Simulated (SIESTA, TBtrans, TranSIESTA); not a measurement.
# Green-function transport: 4 layers of Pt in Ni(111), on the host's in-plane sites, part 3 of 4

How much does the conductance of 4 layers of Pt in Ni(111), on the host's in-plane sites change when one lead's moments are turned? The current runs along the third cell vector; the first and last atoms are layers of the leads.

SIESTA 5.4.2, TranSIESTA 5.4.2 and TBtrans 5.4.2; PBE, numerical atomic orbitals (SZP), PseudoDojo norm-conserving files converted to PSML; Green functions with half-infinite leads (the session's first sound run).

So far. Step 2 (The electrode): SIESTA lists orbital radii in bohr. The longest on the lead's atoms, 6.17 bohr, is 3.26 Å, so two such orbitals overlap up to 6.53 Å; the nearest atoms of layers two apart are 14.30 Å apart. The projectors of the pseudopotentials let the Hamiltonian reach a little farther than the overlap. Step 3 (Self-consistent junction, 0 V, case parallel): The open region is not held to a fixed charge; it ends 3.0e-5 electron over neutrality, which is small.

## 4. Transmission at zero bias, case parallel

This step: PBE, numerical atomic orbitals (SZP), PseudoDojo norm-conserving files converted to PSML; open system by non-equilibrium Green functions (TBtrans 5.4.2).

With the Hamiltonian fixed, the transmission follows on an energy grid along the real axis; no further self-consistency is needed.

TBT.fdf

```
TS.Voltage 0 eV
%block TBT.k
  20 0 0 0.0
  0 20 0 0.0
  0 0 1 0.0
%endblock TBT.k
%block TBT.Contour.line
  from -1.02 eV to 1.02 eV
  delta 0.04 eV
  method mid-rule
%endblock TBT.Contour.line
TBT.T.Bulk true
TBT.DOS.Gf true
TBT.T.Eig 0
TBT.Elecs.Eta 0.0001 eV
%include DEV.fdf
```

Launch:

```
$ OMP_NUM_THREADS=1 mpirun -n 4 tbtrans TBT.fdf > parallel.tbt0.out
```

Output:

```text
[set-up: chosen lines alone; mixer, timer, moment and ruler lines and repeats of a warning are left out throughout]
                           *  WELCOME TO TBtrans  *
reinit: Reading from file TBT.fdf
reinit: System Label: DEV
tbt: Number of transport k-points = 202
tbt: Electronic temperature (reference)             =  300.0000 K
tbt: No applied bias
tbt:           >> Electrodes <<
tbt: >> Left
tbt:   Chemical shift                               =    0.000000 eV
tbt:   Electronic temperature                       =  300.000000 K
tbt:   Electrode self-energy imaginary Eta          =  0.1000E-03 eV
tbt: >> Right
tbt:   Chemical shift                               =    0.000000 eV
tbt:   Electronic temperature                       =  300.000000 K
tbt:   Electrode self-energy imaginary Eta          =  0.1000E-03 eV
ts:              >> TBtrans contour <<
 Left principal cell is perfect!
 Right principal cell is perfect!
Region (12): [A]-device
  [ 7 -- 18 ]
  [ 1 -- 6 ]
  [ 7 -- 9 ]
  [ 19 -- 24 ]
  [ 16 -- 18 ]
Region (5): [TRI] device region
tbt: [memory] sum of electrode and sparse: 5.808 MB
tbt: Estimated file size of DEV.TBT_UP.nc: 12.392 MB
[...]
Currents (ensure entire Fermi function window):
Left -> Right, V [V] / I [A]:  0.00000     V /  0.00000     A
Left -> Right, V [V] / P [W]:  0.00000     V /  0.00000     W
[...]
tbt: Estimated file size of DEV.TBT_DN.nc: 12.392 MB
[...]
Currents (ensure entire Fermi function window):
Left -> Right, V [V] / I [A]:  0.00000     V /  0.00000     A
Left -> Right, V [V] / P [W]:  0.00000     V /  0.00000     W
```

Elapsed: 4.6 min, on 4 MPI ranks of Arm Neoverse V1, shared host; peak memory 0.27 GiB.

Numbers from this step:

```
transmission of spin up   : 0.4556
transmission of spin down : 0.6520
open channels, spin up    : 0.6669
open channels, spin down  : 1.755
conductance               : 0.5512 G₀
conductance per area      : 7.96e14 S/m²
```

Each spin. Transmission against energy, zero at the Fermi level:

```tsv
energy (eV)	up	down
-1.000	0.908	0.438
-0.920	0.989	0.457
-0.880	0.985	0.499
-0.800	1.04	0.452
-0.760	1.04	0.456
-0.720	0.939	0.449
-0.640	0.653	0.560
-0.600	0.517	0.533
-0.520	0.377	0.556
-0.440	0.387	0.578
-0.360	0.440	0.718
-0.320	0.444	0.662
-0.240	0.407	0.713
-0.160	0.423	0.703
-0.120	0.417	0.684
-0.040	0.452	0.723
0.000	0.456	0.652
0.040	0.435	0.626
0.120	0.402	0.606
0.160	0.408	0.615
0.240	0.376	0.583
0.320	0.391	0.536
0.360	0.382	0.544
0.440	0.355	0.409
0.520	0.325	0.386
0.600	0.310	0.358
0.640	0.303	0.349
0.720	0.289	0.337
0.800	0.273	0.330
0.880	0.250	0.316
0.920	0.234	0.297
1.000	0.217	0.268
```

At the mean Fermi level; k in fractions of b1, b2. Transmission by k, spin up, the first 40 of 202 rows:

```tsv
k1	k2	weight	t
-0.45	-2.80e-18	0.005	0.03833
-0.4	9.44e-18	0.005	0.7767
-0.35	-1.37e-17	0.005	0.9388
-0.3	-1.94e-17	0.005	0.9412
-0.25	-7.52e-18	0.005	0.9816
-0.2	4.72e-18	0.005	0.9984
-0.15	-9.71e-18	0.005	0.9283
-0.1	2.36e-18	0.005	0.6985
-0.05	1.18e-18	0.005	1.35e-10
0	0	0.0025	2.41e-14
0.5	1.50e-17	0.0025	0.0191
-0.45	0.05	0.005	0.09902
-0.4	0.05	0.005	0.8977
-0.35	0.05	0.005	0.8214
-0.3	0.05	0.005	0.02158
-0.25	0.05	0.005	0.9361
-0.2	0.05	0.005	0.9872
-0.15	0.05	0.005	0.9995
-0.1	0.05	0.005	0.7548
-0.05	0.05	0.005	0.4769
0	0.05	0.005	1.35e-10
0.05	0.05	0.005	1.34e-10
0.1	0.05	0.005	0.4768
0.15	0.05	0.005	0.7548
0.2	0.05	0.005	0.9994
0.25	0.05	0.005	0.9872
0.3	0.05	0.005	0.9361
0.35	0.05	0.005	0.02179
0.4	0.05	0.005	0.8215
0.45	0.05	0.005	0.8976
0.5	0.05	0.005	0.09903
-0.45	0.1	0.005	9.25e-12
-0.4	0.1	0.005	1.44e-10
-0.35	0.1	0.005	0.3024
-0.3	0.1	0.005	0.9997
-0.25	0.1	0.005	0.01453
-0.2	0.1	0.005	0.9153
-0.15	0.1	0.005	0.9821
-0.1	0.1	0.005	0.999
-0.05	0.1	0.005	0.7548
```

Mulliken DOS an atom, spin up over height of the atomic layer and energy from the Fermi level.

Values in states/eV, 22 rows by 12 columns, each cell a mean:
```
0.1 0.2 0.1 0.2 0.1 0.1 0.2 0.1 0.1 0.1 0.1 0.2
0.2 0.2 0.1 0.2 0.1 0.1 0.2 0.1 0.2 0.2 0.1 0.2
0.2 0.2 0.1 0.2 0.1 0.1 0.2 0.1 0.2 0.2 0.2 0.1
0.2 0.2 0.1 0.1 0.1 0.1 0.1 0.1 0.2 0.2 0.2 0.2
0.1 0.1 0.1 0.1 0.1 0.1 0.1 0.1 0.1 0.1 0.2 0.1
0.1 0.1 0.1 0.1 0.1 0.1 0.1 0.1 0.1 0.1 0.1 0.1
0.1 0.1 0.1 0.1 0.2 0.2 0.1 0.1 0.1 0.1 0.1 0.1
0.2 0.2 0.1 0.2 0.4 0.4 0.2 0.1 0.2 0.2 0.2 0.2
0.2 0.2 0.1 0.2 0.4 0.4 0.2 0.1 0.2 0.2 0.2 0.2
0.3 0.2 0.2 0.3 0.4 0.4 0.3 0.2 0.2 0.3 0.3 0.2
0.2 0.2 0.2 0.4 0.8 0.8 0.4 0.2 0.2 0.2 0.2 0.2
0.2 0.2 0.2 0.4 0.9 0.9 0.4 0.2 0.2 0.2 0.2 0.2
0.1 0.2 0.2 0.6 0.5 0.5 0.6 0.2 0.2 0.1 0.2 0.1
0.2 0.2 0.2 0.5 0.5 0.5 0.5 0.2 0.2 0.2 0.2 0.2
0.2 0.2 0.2 0.4 0.5 0.5 0.4 0.2 0.2 0.2 0.2 0.2
0.8 1.6 5.8 6.0 3.4 3.4 6.0 5.8 1.6 0.8 0.5 0.4
0.3 0.3 0.3 0.5 0.8 0.8 0.5 0.3 0.3 0.3 0.3 0.3
1.1 0.9 1.1 0.7 0.6 0.6 0.7 1.0 0.9 1.1 1.6 1.7
2.3 2.1 1.9 0.8 0.9 0.9 0.8 1.9 2.0 2.3 2.5 2.5
2.5 2.3 2.1 0.8 0.9 0.9 0.8 2.1 2.3 2.5 2.2 2.1
1.5 1.8 1.7 0.8 0.9 0.9 0.8 1.7 1.8 1.5 1.4 1.4
1.2 1.4 1.5 0.7 1.0 1.0 0.7 1.5 1.4 1.2 1.3 1.4
```
Columns: height of the atomic layer (Å) from 13.2 to 39.1 (not evenly spaced); rows upwards: energy from the Fermi level (eV) from -1 to 1.

At the mean Fermi level; k in fractions of b1, b2. Transmission by k, spin down, the first 40 of 202 rows:

```tsv
k1	k2	weight	t
-0.45	-2.80e-18	0.005	0.1233
-0.4	9.44e-18	0.005	0.0834
-0.35	-1.37e-17	0.005	0.9578
-0.3	-1.94e-17	0.005	1
-0.25	-7.52e-18	0.005	0.9757
-0.2	4.72e-18	0.005	1.305
-0.15	-9.71e-18	0.005	1.122
-0.1	2.36e-18	0.005	1.768
-0.05	1.18e-18	0.005	1.146
0	0	0.0025	0.08895
0.5	1.50e-17	0.0025	0.1437
-0.45	0.05	0.005	0.08265
-0.4	0.05	0.005	0.9552
-0.35	0.05	0.005	0.8866
-0.3	0.05	0.005	0.1004
-0.25	0.05	0.005	0.9984
-0.2	0.05	0.005	0.9294
-0.15	0.05	0.005	1.269
-0.1	0.05	0.005	1.062
-0.05	0.05	0.005	1.282
0	0.05	0.005	1.147
0.05	0.05	0.005	1.146
0.1	0.05	0.005	1.283
0.15	0.05	0.005	1.061
0.2	0.05	0.005	1.269
0.25	0.05	0.005	0.9294
0.3	0.05	0.005	0.9984
0.35	0.05	0.005	0.1004
0.4	0.05	0.005	0.8863
0.45	0.05	0.005	0.926
0.5	0.05	0.005	0.08254
-0.45	0.1	0.005	3.34e-7
-0.4	0.1	0.005	0.3302
-0.35	0.1	0.005	0.9869
-0.3	0.1	0.005	0.9018
-0.25	0.1	0.005	0.03329
-0.2	0.1	0.005	0.9906
-0.15	0.1	0.005	0.8562
-0.1	0.1	0.005	0.8317
-0.05	0.1	0.005	1.062
```

Mulliken DOS an atom, spin down over height of the atomic layer and energy from the Fermi level.

Ten even steps from '_' (0.10 states/eV) to '@' (2.33 states/eV), each cell a mean:
```
________________________
..________________......
________________________
________________________
________________________
________________________
::::::________::::::::::
====++........++========
****##..****..##********
@@@@@@--------@@@@@@@@@@
**####::::::::####******
++++**::::::::**++++**++
======::::::::==========
++++++::::::::++++++****
----**--::::--**--------
==--++::::::::++--====--
++--++::::::::++--++++++
====++..----..++========
++====..----..====++++++
**==++::::::::++==**++++
++++**--====--**++++++==
----==::----::==--------
```
Columns: height of the atomic layer (Å) from 13.2 to 39.1 (not evenly spaced); rows upwards: energy from the Fermi level (eV) from -1 to 1.

Each spin. The open channels of the lead by energy, zero at the Fermi level:

```tsv
energy (eV)	up	down
-1.000	1.68	1.26
-0.960	1.71	1.27
-0.880	1.83	1.47
-0.840	1.84	1.47
-0.800	2.07	1.58
-0.720	2.00	1.56
-0.680	1.83	1.51
-0.640	1.40	1.43
-0.560	0.695	1.44
-0.520	0.547	1.53
-0.440	0.607	1.43
-0.400	0.666	1.43
-0.360	0.636	1.40
-0.280	0.637	1.44
-0.240	0.667	1.55
-0.200	0.652	1.66
-0.120	0.637	1.47
-0.080	0.637	1.47
-0.040	0.667	1.66
0.000	0.667	1.75
0.040	0.667	1.76
0.080	0.697	1.78
0.120	0.697	1.85
0.200	0.727	1.49
0.240	0.727	1.26
0.280	0.727	1.22
0.360	0.727	1.07
0.400	0.727	0.860
0.440	0.727	0.651
0.520	0.757	0.637
0.560	0.757	0.637
0.640	0.742	0.637
0.680	0.772	0.667
0.720	0.787	0.667
0.800	0.787	0.726
0.840	0.787	0.727
0.880	0.787	0.775
0.960	0.787	0.772
1.000	0.787	0.742
```

Each spin; device region. The density of states by energy, zero at the Fermi level; read off at these points; values in states/eV:

```tsv
energy (eV)	up	down
-1.000	13.4	10.5
-0.920	15.5	14.8
-0.800	21.3	13.0
-0.760	24.2	13.5
-0.720	22.3	12.4
-0.600	12.8	11.5
-0.520	5.10	13.1
-0.440	4.72	11.3
-0.400	77.8	11.3
-0.320	3.25	9.03
-0.240	3.20	12.4
-0.160	4.29	11.5
-0.040	3.52	17.4
0.000	3.32	14.4
0.040	4.68	14.6
0.160	2.97	22.9
0.240	2.56	18.9
0.320	2.65	9.59
0.440	1.63	3.97
0.520	1.61	2.06
0.600	1.56	1.84
0.720	2.01	1.89
0.800	1.91	2.19
0.920	1.68	2.59
1.000	1.82	1.97
```

The conductance is 0.551 G0. By hand: With G0 = 2e²/h = 77.48 µS, G = 0.551 × 77.48 µS = 42.7 µS, a resistance of 23.4 kΩ a cell. Per area that is a resistance of 0.00126 Ω µm².

## 5. The second electrode, moments turned, case antiparallel

This step: PBE, numerical atomic orbitals (SZP), PseudoDojo norm-conserving files converted to PSML; periodic bulk run (SIESTA 5.4.2).

System of this step: principal layer of the right lead, moments turned. It takes space group Fm-3m (No. 225, cubic). Conventional cell: a = 3.520 Å, b = 3.520 Å, c = 3.520 Å, α = 90.00°, β = 90.00°, γ = 90.00°. Nearest to Ni lie 12 Ni at 2.49 Å.

With opposed moments the two leads differ, so the upper one needs an electrode run of its own, started with the moments turned.

ELECR.fdf

```
SystemLabel ELECR
NumberOfAtoms 6
NumberOfSpecies 2
%block ChemicalSpeciesLabel
  1 28 Ni
  2 78 Pt
%endblock ChemicalSpeciesLabel
LatticeConstant 1.0 Ang
%block LatticeVectors
  2.489016 0.000000 0.000000
  1.244508 2.155551 0.000000
  0.000000 0.000000 12.193638
%endblock LatticeVectors
AtomicCoordinatesFormat Ang
%block AtomicCoordinatesAndAtomicSpecies
  0.000000 0.000000 1.016136 1
  1.244508 0.718517 3.048409 1
  2.489016 1.437034 5.080682 1
  0.000000 0.000000 7.112955 1
  1.244508 0.718517 9.145228 1
  2.489016 1.437034 11.177501 1
%endblock AtomicCoordinatesAndAtomicSpecies
%block DM.InitSpin
  1 -0.70
  2 -0.70
  3 -0.70
  4 -0.70
  5 -0.70
  6 -0.70
%endblock DM.InitSpin
XC.Functional GGA
XC.Authors PBE
PAO.BasisSize SZP
PAO.EnergyShift 0.01 Ry
PAO.SplitNorm 0.15
Mesh.Cutoff 300 Ry
ElectronicTemperature 300 K
Spin polarized
MaxSCFIterations 200
SCF.MustConverge true
SCF.DM.Tolerance 0.0001
SCF.H.Tolerance 0.001 eV
SCF.Mixer.Method Pulay
SCF.Mixer.Weight 0.05
SCF.Mixer.History 10
WriteMullikenPop 1
%block kgrid.MonkhorstPack
  10 0 0 0.0
  0 10 0 0.0
  0 0 8 0.0
%endblock kgrid.MonkhorstPack
Diag.ParallelOverK true
TS.HS.Save true
TS.DE.Save true
```

Launch:

```
$ OMP_NUM_THREADS=1 mpirun -n 4 siesta ELECR.fdf > antiparallel.lead2.out
```

Output:

```text
[set-up: chosen lines alone; mixer, timer, moment and ruler lines and repeats of a warning are left out throughout]
                           *  WELCOME TO SIESTA  *
reinit: Reading from file ELECR.fdf
reinit: System Label: ELECR
Semicore shell(s) with  8 electrons included in the valence for Ni
Semicore shell(s) with  8 electrons included in the valence for Pt
# WARNING: This information might be incomplete!
siesta: System type = bulk
initatomlists: Number of atoms, orbitals, and projectors:      6    78   108
redata: Spin configuration                          = collinear
redata: Mesh Cutoff                                 =   300.0000 Ry
redata: Max. number of SCF Iter                     =      200
Total number of electrons:   108.000000
siesta: k-grid: Number of k-points = 449
Attempting to read DM from file... Failed...
InitMesh: MESH = 24 x 24 x 128 = 73728
InitMesh: Mesh cutoff (required, used) =   300.000   304.548 Ry
[...]
iscf     Eharris(eV)        E_KS(eV)     FreeEng(eV)     dDmax    Ef(eV) dHmax(eV)
   scf:    1   -27373.071437   -27378.057431   -27378.079265  0.908078 -0.913461  7.684581
   scf:    2   -27380.580183   -27379.343296   -27379.365322  0.014322 -1.161329  6.788759
   scf:    3   -27385.237033   -27383.734921   -27383.758129  0.093632 -2.994284  0.206974
   scf:    4   -27383.745897   -27383.745997   -27383.768872  0.005237 -2.884696  0.370918
   scf:    5   -27383.766966   -27383.756310   -27383.778612  0.004680 -2.890087  0.156147
   scf:    6   -27383.758581   -27383.757550   -27383.779812  0.000918 -2.905185  0.059073
   scf:    7   -27383.758563   -27383.758123   -27383.780317  0.000745 -2.916886  0.018111
   scf:    8   -27383.758833   -27383.758471   -27383.780522  0.001409 -2.917547  0.027915
   scf:    9   -27383.758808   -27383.758637   -27383.780583  0.001049 -2.917663  0.008329
   scf:   10   -27383.758741   -27383.758692   -27383.780599  0.000486 -2.917719  0.008979
   scf:   11   -27383.758697   -27383.758695   -27383.780603  0.000045 -2.916879  0.005689
   scf:   12   -27383.758694   -27383.758694   -27383.780603  0.000020 -2.916869  0.005999
   scf:   13   -27383.758716   -27383.758706   -27383.780606  0.000061 -2.914688  0.000844
SCF Convergence by DM+H criterion
max |DM_out - DM_in|         :     0.0000610126
max |H_out - H_in|      (eV) :     0.0008441119
SCF cycle converged after 13 iterations
[...]
siesta: E_KS(eV) =           -27383.7587
[...]
Max    0.000155    constrained
[...]
siesta: Final energy (eV):
siesta:  Band Struct. =   -3978.802361
siesta:       Kinetic =   13032.338937
siesta:       Hartree =    7717.678947
siesta:         Edftu =       0.000000
siesta:       Eso     =       0.000000
siesta:    Ext. field =       0.000000
siesta:         Exch. =   -3330.927214
siesta:         Corr. =    -180.811323
siesta:     Bulk bias =       0.000000
siesta:   Exch.-corr. =   -3511.738536
siesta:  Ion-electron =  -28805.246084
siesta:       Ion-ion =  -15816.791971
siesta:       Ekinion =       0.000000
siesta: D3 dispersion =       0.000000
siesta:         Total =  -27383.758706
siesta:         Fermi =      -2.914688
[...]
WARNING: BASIS_ENTHALPY and BASIS_HARRIS_ENTHALPY files are deprecated. They will be removed in future releases.
[...]
Mulliken Atomic Populations:
Atom #   charge [q] valence [e]      Sz [e]  Species
     1     0.000035   17.999965   -0.722191  Ni
     2    -0.000047   18.000047   -0.722153  Ni
     3     0.000013   17.999987   -0.722174  Ni
     4     0.000014   17.999986   -0.722175  Ni
     5    -0.000047   18.000047   -0.722153  Ni
     6     0.000033   17.999967   -0.722191  Ni
-------------------------------------------
 Total    -0.000000               -4.333038
[...]
Job completed
Job completed
```

It took 22 s on 4 MPI ranks; peak memory 0.7 GiB.

This step gave:

```
orbitals : 78
```

Mulliken moment by atom:

```tsv
atom	Mulliken moment (μB)
Ni1	-0.722
Ni2	-0.722
Ni3	-0.722
Ni4	-0.722
Ni5	-0.722
Ni6	-0.722
```

(Continued in part 4 of 4.)

[Logs are printed without paths, hosts, clocks, repeated set-up lines and the standing remarks that a program may print on its own settings, such as how far it seeks lower states.]

[Hosts, paths, dates, database ids (printed as entryN), source tags and the programs' standing remarks are cut or masked in the printed files.]

[The hand estimate by Mott's formula is printed only where it lies within 25 % of the full integral.]
